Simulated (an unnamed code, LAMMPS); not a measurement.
# A frame of liquid (Cs,Li)Cl from 1400 K, run at 900 K (68 atoms): a short ab initio trajectory, part 2 of 3

Wanted: a short trajectory of a frame of liquid (Cs,Li)Cl from 1400 K, run at 900 K (68 atoms) with its pair distributions.

unnamed code; Kohn-Sham DFT, revPBE, PAW (set soft_2), plane waves.

The cell: 22 Cs, 12 Li and 34 Cl. The starting topology of bonds comes from the classical model. The cell was made at 1400 K but the dynamics is set to 900 K: the trajectory isn't one at 1400 K. The ion parameters were fitted for water, not for melts. The Brillouin zone is sampled at Γ only, in a cell whose shortest periodic width is 15 Å.

So far: The starting structure; The classical run that made the cell; Dynamics started at 900 K.

## Step 3: Dynamics started at 900 K (continued)

The trajectory, sampled:

```csv
time (fs),T (K),potential (meV/atom),conserved (meV/atom)
0.0,900,0.0,0.00
7.0,913,-1.6,0.00
14.0,972,-9.2,0.00
21.0,1068,-21.4,-0.01
27.0,1148,-31.6,-0.01
34.0,1215,-40.1,-0.01
41.0,1261,-46.0,-0.01
48.0,1301,-51.0,-0.01
55.0,1306,-51.7,-0.02
62.0,1260,-45.8,0.00
69.0,1233,-42.4,0.00
76.0,1251,-44.7,-0.01
82.0,1249,-44.5,-0.02
89.0,1215,-40.1,-0.01
96.0,1193,-37.3,-0.01
103.0,1163,-33.6,-0.02
```

Mean square displacement from the first frame to the last: Cs 0.20 Å², Li 1.0 Å², Cl 0.69 Å².

Mean square displacement against time lag:

```csv
time lag (fs),Cl (Å²),Cs (Å²),Li (Å²)
1.0,8.8e-5,2.2e-5,3.5e-4
3.0,7.9e-4,2.0e-4,0.00313
5.0,0.00221,5.6e-4,0.00866
7.0,0.00435,0.00110,0.0169
11.0,0.0108,0.00272,0.0408
13.0,0.0151,0.00380,0.0563
15.0,0.0202,0.00506,0.0739
18.0,0.0291,0.00729,0.104
20.0,0.0359,0.00899,0.126
22.0,0.0434,0.0109,0.150
24.0,0.0516,0.0129,0.174
28.0,0.0701,0.0175,0.227
30.0,0.0803,0.0201,0.254
32.0,0.0912,0.0228,0.282
35.0,0.109,0.0272,0.323
37.0,0.121,0.0303,0.351
39.0,0.134,0.0336,0.379
41.0,0.148,0.0370,0.406
45.0,0.176,0.0443,0.461
47.0,0.192,0.0482,0.487
49.0,0.207,0.0522,0.513
52.0,0.231,0.0585,0.552
```

Over the second half of 103 fs the temperature averages 1238 K, falling from about 1285 to 1188 K (means over the first and last quarter of that half). The conserved energy stays within 0.025 meV/atom, peak to peak. From first frame to last Li has the largest mean square displacement, 1.0 Å² at the end; the farthest move is 1.99 Å. The mean temperature of 1238 K lies well off the 900 K of the input: without a thermostat, the energy that the start releases heats the cell. The count of bonds goes from 145 in the first frame to 152 in the last, by one set of cutoffs: 9 pairs passed out of them and 16 came within. The run spans 0.10 ps, too short for its means to be equilibrium values.

## Step 4: Distances and neighbours late in the run

The g(r) is a mean over the second half; what follows it is taken at the last frame.

Density 2.29 g/cm³, 44.90 Å³ an atom.

Mean of 14 frames. g(r), total and by pair (bins of 0.2 Å):

```csv
r (Å),total,Cl-Cl,Cl-Cs,Cl-Li,Cs-Cs,Cs-Li,Li-Li
1.80,0.01,0.00,0.00,0.06,0.00,0.00,0.00
2.00,0.33,0.00,0.00,1.85,0.00,0.00,0.00
2.20,1.53,0.00,0.00,8.68,0.00,0.00,0.00
2.40,1.07,0.00,0.00,6.04,0.00,0.00,0.00
2.60,0.44,0.00,0.00,2.35,0.00,0.05,0.51
2.80,0.40,0.00,0.38,1.23,0.00,0.30,0.77
3.00,0.72,0.13,1.46,0.86,0.00,0.07,1.61
3.20,1.21,0.38,2.76,0.43,0.00,0.55,2.42
3.40,1.63,0.57,3.82,0.44,0.00,0.73,3.01
3.60,1.48,1.33,2.69,0.22,0.00,1.69,1.31
3.80,1.20,1.58,1.74,0.09,0.35,1.58,0.49
4.00,1.11,1.61,1.00,0.72,0.53,1.54,0.90
4.20,0.87,1.30,0.62,0.44,0.99,1.22,0.61
4.40,0.84,1.08,0.43,0.58,1.31,1.36,1.31
4.60,0.85,1.04,0.55,0.45,1.11,1.73,0.63
4.80,0.94,1.04,0.60,0.51,1.72,1.76,0.52
5.00,0.86,1.12,0.51,0.70,0.98,1.32,1.06
5.20,0.97,0.97,0.67,0.94,1.56,1.29,0.94
5.40,0.97,1.18,0.83,0.99,0.94,1.05,0.50
5.60,1.05,1.20,0.73,1.36,1.41,1.08,0.08
5.80,1.05,1.21,0.89,1.14,1.32,1.00,0.18
6.00,1.08,0.83,1.13,1.21,1.77,0.79,0.61
6.20,1.05,0.83,1.09,0.92,2.06,0.88,0.38
6.40,1.01,0.95,1.14,0.89,1.03,1.03,0.56
6.60,1.08,1.04,1.26,1.07,0.73,1.11,0.91
6.80,0.97,0.85,1.16,1.17,0.61,0.63,1.15
7.00,0.89,0.82,0.92,1.15,0.60,0.77,1.11
7.20,0.97,0.89,1.01,1.25,0.62,0.89,1.14
```

Bonds by pair of elements; cutoffs follow the first minimum of g(r), held within bounds set by covalent radii, and pairs that aren't listed don't count as bonded:

```csv
pair A-B,cutoff (Å),bonds,mean length (Å),spread (Å),shortest (Å),B about A,A about B
Cl-Cs,4.48,115,3.60,0.39,2.78,3.38,5.23
Cl-Li,2.93,37,2.33,0.195,1.99,1.09,3.08
```

How many atoms have how many bonded neighbours:

```csv
element,mean,2,3,4,5,6
Cl,4.47,0,0,20,12,2
Cs,5.23,0,0,5,7,10
Li,3.08,2,7,3,0,0
```

Bond angles, per cent of each kind in bins of 5°:

```csv
angle (°),Cl-Cs-Cl,Cs-Cl-Cs,Cs-Cl-Li,Cl-Li-Cl,Li-Cl-Li
45–50,0.8,0.0,0.0,0.0,0.0
50–55,0.4,0.0,1.8,0.0,0.0
55–60,2.8,0.7,1.8,0.0,0.0
60–65,4.4,2.0,5.5,0.0,0.0
65–70,5.2,4.0,1.8,0.0,9.1
70–75,8.4,8.7,9.1,0.0,9.1
75–80,5.6,6.0,6.4,2.4,9.1
80–85,5.2,4.7,10.0,4.9,9.1
85–90,4.8,10.7,1.8,0.0,0.0
90–95,11.2,6.0,5.5,12.2,18.2
95–100,6.8,8.7,7.3,7.3,18.2
100–105,5.2,4.0,4.5,4.9,0.0
105–110,2.8,4.7,5.5,9.8,0.0
110–115,3.6,4.7,7.3,12.2,0.0
115–120,2.4,6.7,2.7,14.6,9.1
120–125,5.2,3.4,7.3,14.6,0.0
125–130,4.8,6.0,2.7,4.9,0.0
130–135,3.6,4.7,0.9,2.4,0.0
135–140,2.4,3.4,2.7,4.9,0.0
140–145,2.8,1.3,1.8,4.9,0.0
145–150,2.0,1.3,2.7,0.0,0.0
150–155,2.0,4.0,2.7,0.0,9.1
155–160,2.4,1.3,1.8,0.0,9.1
160–165,2.8,1.3,2.7,0.0,0.0
165–170,0.8,0.7,1.8,0.0,0.0
170–175,1.2,0.7,1.8,0.0,0.0
175–180,0.4,0.0,0.0,0.0,0.0
```

Bond angles (no mean is given where the spread exceeds 20°):

```csv
angle,count,mean (°),spread (°)
Cl-Cs-Cl,250,-,-
Cs-Cl-Cs,149,-,-
Cs-Cl-Li,110,-,-
Cl-Li-Cl,41,112,16.4
Li-Cl-Li,11,-,-
```

Bond length by coordination (bonds to H left out):

```csv
element,coordination,atoms,mean bond length (Å)
Cl,4,20,3.19
Cl,5,12,3.47
Cl,6,2,3.09
Cs,4,5,3.50
Cs,5,7,3.57
Cs,6,10,3.65
Li,2,2,2.35
Li,3,7,2.29
Li,4,3,2.40
```

For some of the pairs, g(r) has its first main peak near 4.0 Å (Cl-Cl), 3.4 Å (Cl-Cs) and 2.3 Å (Cl-Li). By these cutoffs 59 % of Cl atoms have 4, 45 % of Cs atoms have 6 and 58 % of Li atoms have 3 bonded neighbours.

## Step 5: Single point at the last frame

The last frame is solved again with fuller output, to read the electronic structure of a thermally displaced geometry.

File input.yaml:

```yaml
crystal:
  lattice:
    - [14.5073, 0.0, 0.0]
    - [0.0, 14.5073, 0.0]
    - [0.0, 0.0, 14.5073]
  atoms:
    - { symbol: Cs, position: [0.32161, 0.23872, 0.76013] }
    - { symbol: Cs, position: [0.66805, 0.29453, 0.67549] }
    - { symbol: Cs, position: [0.15965, 0.67093, 0.96928] }
    - { symbol: Cs, position: [0.42858, 0.01013, 0.45147] }
    - { symbol: Cs, position: [0.13662, 0.21445, 0.41664] }
    - { symbol: Cs, position: [0.55016, 0.87752, 0.71445] }
    - { symbol: Cs, position: [0.73137, 0.04166, 0.87822] }
    - { symbol: Cs, position: [0.90457, 0.62539, 0.16574] }
    - { symbol: Cs, position: [0.28332, 0.98766, 0.17339] }
    - { symbol: Cs, position: [0.97564, 0.3269, 0.69068] }
    - { symbol: Cs, position: [0.24184, 0.59751, 0.56817] }
    - { symbol: Cs, position: [0.69256, 0.08771, 0.30027] }
    - { symbol: Cs, position: [0.76234, 0.71256, 0.39666] }
    - { symbol: Cs, position: [0.0836, 0.99175, 0.77108] }
    - { symbol: Cs, position: [0.07766, 0.80617, 0.44213] }
    - { symbol: Cs, position: [0.64488, 0.42954, 0.10971] }
    - { symbol: Cs, position: [0.37924, 0.32957, 0.17412] }
    - { symbol: Cs, position: [0.99207, 0.26903, 0.03373] }
    - { symbol: Cs, position: [0.76372, 0.35015, 0.38747] }
    - { symbol: Cs, position: [0.55945, 0.85908, 0.05599] }
    - { symbol: Cs, position: [0.90403, 0.04064, 0.11838] }
    - { symbol: Cs, position: [0.45763, 0.56631, 0.91492] }
    - { symbol: Li, position: [0.44969, 0.25917, 0.45493] }
    - { symbol: Li, position: [0.35068, 0.95149, 0.89565] }
    - { symbol: Li, position: [0.80759, 0.91498, 0.65897] }
    - { symbol: Li, position: [0.51525, 0.1716, 0.93729] }
    - { symbol: Li, position: [0.68416, 0.0754, 0.51463] }
    - { symbol: Li, position: [0.83338, 0.46244, 0.79243] }
    - { symbol: Li, position: [0.90482, 0.04087, 0.56373] }
    - { symbol: Li, position: [0.04273, 0.83232, 0.96468] }
    - { symbol: Li, position: [0.0089, 0.55305, 0.59734] }
    - { symbol: Li, position: [0.2858, 0.63665, 0.18861] }
    - { symbol: Li, position: [0.92043, 0.75689, 0.78534] }
    - { symbol: Li, position: [0.48698, 0.53675, 0.26159] }
    - { symbol: Cl, position: [0.87463, 0.84501, 0.23491] }
    - { symbol: Cl, position: [0.09218, 0.41402, 0.50378] }
    - { symbol: Cl, position: [0.61984, 0.09048, 0.06385] }
    - { symbol: Cl, position: [0.57937, 0.4347, 0.34266] }
    - { symbol: Cl, position: [0.99595, 0.59217, 0.45837] }
    - { symbol: Cl, position: [0.53118, 0.12586, 0.78599] }
    - { symbol: Cl, position: [0.04531, 0.0872, 0.58817] }
    - { symbol: Cl, position: [0.3295, 0.20647, 0.34448] }
    - { symbol: Cl, position: [0.52018, 0.62517, 0.1542] }
    - { symbol: Cl, position: [0.95002, 0.93649, 0.9387] }
    - { symbol: Cl, position: [0.20164, 0.8705, 0.96852] }
    - { symbol: Cl, position: [0.75608, 0.5394, 0.2707] }
    - { symbol: Cl, position: [0.33843, 0.56794, 0.31241] }
    - { symbol: Cl, position: [0.76212, 0.36076, 0.87571] }
    - { symbol: Cl, position: [0.36197, 0.08986, 0.95808] }
    - { symbol: Cl, position: [0.5807, 0.19423, 0.47051] }
    - { symbol: Cl, position: [0.2553, 0.51732, 0.10747] }
    - { symbol: Cl, position: [0.82887, 0.44812, 0.62746] }
    - { symbol: Cl, position: [0.94317, 0.88106, 0.61397] }
    - { symbol: Cl, position: [0.40254, 0.8242, 0.89472] }
    - { symbol: Cl, position: [0.82515, 0.10619, 0.45678] }
    - { symbol: Cl, position: [0.78184, 0.06717, 0.67656] }
    - { symbol: Cl, position: [0.93515, 0.71279, 0.93838] }
    - { symbol: Cl, position: [0.67232, 0.90501, 0.50609] }
    - { symbol: Cl, position: [0.49417, 0.31788, 0.94445] }
    - { symbol: Cl, position: [0.83166, 0.30416, 0.17755] }
    - { symbol: Cl, position: [0.76082, 0.82273, 0.79753] }
    - { symbol: Cl, position: [0.1174, 0.2374, 0.83856] }
    - { symbol: Cl, position: [0.0833, 0.16143, 0.16364] }
    - { symbol: Cl, position: [0.49653, 0.91096, 0.2691] }
    - { symbol: Cl, position: [0.05782, 0.60577, 0.72288] }
    - { symbol: Cl, position: [0.4077, 0.35387, 0.59059] }
    - { symbol: Cl, position: [0.28274, 0.88319, 0.57225] }
    - { symbol: Cl, position: [0.17671, 0.75581, 0.21094] }
kpoints:
  mp_grid: { grid: [1, 1, 1] }
hamiltonian:
  xc: revpbe
scf:
  occupations: { method: fermi_dirac, width: 0.025 }
output:
  forces: true
  stress: true
  populations: true
  dos:
    method: { smearing: { sigma: 0.15 } }
    de: 0.1
    projected: { site_lists: { Cl: [Cl], Cs: [Cs], Li: [Li] } }
  eigenvalues: true
  write_density: true
  write_potential: true
  volumetric_format: npy
```

The run is started by

```sh
dft run input.yaml --threads 4 --pin off --max-ram 8192MiB --backend cpu --events-out ev --progress --plain --runs-dir out
```

Numbers of over 12 decimals in the logs are rounded to 6 here.

The log of the run:

```text
[...]
Crystal: 68 atoms, lattice volume = 3053.232 Å³
Basis set: ecut = 420 eV, 59757 PW (Γ), exchange–correlation on 200×200×200 points (8 copies of the dense FFT grid, shifted against one another)
Bands: 304, of which v1, the nominal top of the filled ones, is band 236 counted from 1 (235 counted from 0)
Symmetry: 1 space group operations
[...]
k-points: 1
[...]
SCF iter   1: F=—  HF=-164282.629456 eV  |F-HF|=—  |Δ(HF+E_count)|=         —  Δρ=1.80e-3  dr2=2.06e-1  ethr=1.77e-3  ⟨swp⟩=8.0  Hψ=1423  notcnv=0  defer=31
[...]
SCF iter   8: F=-164282.537686 eV  HF=-164282.537686 eV  |F-HF|=2.50e-8  |Δ(HF+E_count)|=   1.25e-7  Δρ=5.75e-7  dr2=1.54e-8  ethr=2.12e-11  ⟨swp⟩=22.0  Hψ=3021  notcnv=0
SCF 1 converged in 8 iterations: F = -164282.537686 eV  dr2 = 1.54e-8
[...]
WARN: The input density's exchange-correlation potential varies sharply where the density is thin. Do not read a vacuum level from v_tot or v_xc, or from such a field of the output density. On a cell that repeats whose density bears no net charge and no dipole along the vacuum's axis use v_es (v_loc + v_h of the components); [...]
SCF converged after 8 iterations
Free energy (F): -164282.537686 eV
[...]
Internal energy: -164282.537686 eV  (E = F + TS)
E sigma→0 (E₀):  -164282.537686 eV
Fermi energy:    2.412509 eV
[...]
--- Forces (eV/Å), atoms counted from 1 ---
  atom   1  Cs     0.16293341    -0.07974367     0.14373231
  atom   2  Cs    -0.59622203    -0.13367991     0.02839978
  atom   3  Cs     0.20410900    -1.32487971     0.03856836
  atom   4  Cs    -0.19899337    -0.28981159     0.14645443
  atom   5  Cs    -0.91988950     0.09760440     0.06152472
  atom   6  Cs    -0.23131439     0.07074076    -0.26687155
  atom   7  Cs     0.15689701     0.05935858     0.58018858
  atom   8  Cs     1.00842959     0.34777493    -0.40447884
  atom   9  Cs    -0.17444446    -0.05972426    -0.09014920
  atom  10  Cs     1.29813772    -1.17325231     0.01863593
  atom  11  Cs     0.22237312    -0.29001654    -0.48193907
  atom  12  Cs    -0.60411979    -0.41526428    -1.31889265
  atom  13  Cs    -0.03667853     0.28091406     0.33118778
  atom  14  Cs     0.59860574     0.07629821     0.20095342
[...]
atom  67  Cl     0.02754246    -0.18637306     0.15318538
  atom  68  Cl     0.03494713     0.07303167    -0.18913533
  max |Σ_I F_I| component: 8.52e-5 eV/Å
--- Stress (GPa, compression-positive) ---
        1.641868      -0.249908      -0.153711
       -0.249909       1.364086      -0.415676
       -0.153711      -0.415675       1.514175
  P = ⅓ Tr σ = 1.5067 GPa (15.067 kbar)
--- Band table (eV) ---
[...]
--- Löwdin populations: 68 sites ---
  site symbol       q [e]
     0     Cs      8.1442
     1     Cs      8.1552
     2     Cs      8.1117
[...]
67     Cl      7.7374
  spilling = 0.005339 (of n_electrons = 472.000000)
```

Elapsed: 13 s, on 4 threads of AMD EPYC 9R45, shared host; peak memory 3.1 GiB; 50 s of CPU time.

The program notes that the exchange-correlation potential is rough where the density is thin.

Read from the output:

```
free energy                                      : -164282.5377 eV
free energy per atom                             : -2415.9197 eV/atom
SCF cycles                                       : 8
pressure                                         : 1.507 GPa
r.m.s. force component                           : 0.5452 eV/Å
longest force                                    : 2.233 eV/Å
Fermi energy                                     : 2.413 eV
gap (highest filled to lowest empty level) : 2.464 eV
spilling of the projection                       : 0.005339
```

Neighbours are counted within 4.48 Å (Cl-Cs), 2.93 Å (Cl-Li), the cutoffs taken from the dynamics.

Length of the force by element and coordination:

```csv
element,coordination,atoms,mean length of the force (eV/Å),spread,least,most
Cl,all,34,0.821,0.55,0.112,2.23
Cl,4,20,0.832,0.526,0.112,2.02
Cl,5,12,0.819,0.623,0.127,2.23
Cl,6,2,0.726,0.177,0.548,0.903
Cs,all,22,0.747,0.475,0.205,1.89
Cs,4,5,0.826,0.570,0.337,1.89
Cs,5,7,0.555,0.276,0.231,1.14
Cs,6,10,0.841,0.492,0.205,1.75
Li,all,12,0.840,0.381,0.284,1.56
Li,2,2,0.383,0.0983,0.284,0.481
Li,3,7,1.06,0.335,0.490,1.56
Li,4,3,0.642,0.164,0.412,0.779
```

Löwdin charges by element and coordination (they lack the spilled electrons, 0.037 e an atom on average):

```csv
element,coordination,atoms,mean charge (e),spread,least,most
Cl,all,34,-0.732,0.0237,-0.782,-0.688
Cl,4,20,-0.733,0.0236,-0.776,-0.691
Cl,5,12,-0.736,0.0203,-0.782,-0.704
Cl,6,2,-0.695,0.0073,-0.702,-0.688
Cs,all,22,0.857,0.0131,0.839,0.888
Cs,4,5,0.864,0.012,0.853,0.883
Cs,5,7,0.856,0.0069,0.842,0.864
Cs,6,10,0.855,0.0155,0.839,0.888
Li,all,12,0.713,0.0213,0.688,0.763
Li,2,2,0.753,0.0104,0.742,0.763
Li,3,7,0.709,0.0107,0.698,0.729
Li,4,3,0.694,0.0061,0.688,0.703
```

(Continued in part 3 of 3.)

[Logs are printed without paths, hosts, clocks, repeated set-up lines and the standing remarks that a program may print on its own settings, such as how far it seeks lower states.]

[Hosts, paths, dates, database ids (printed as entryN), source tags and the programs' standing remarks are cut or masked in the printed files.]
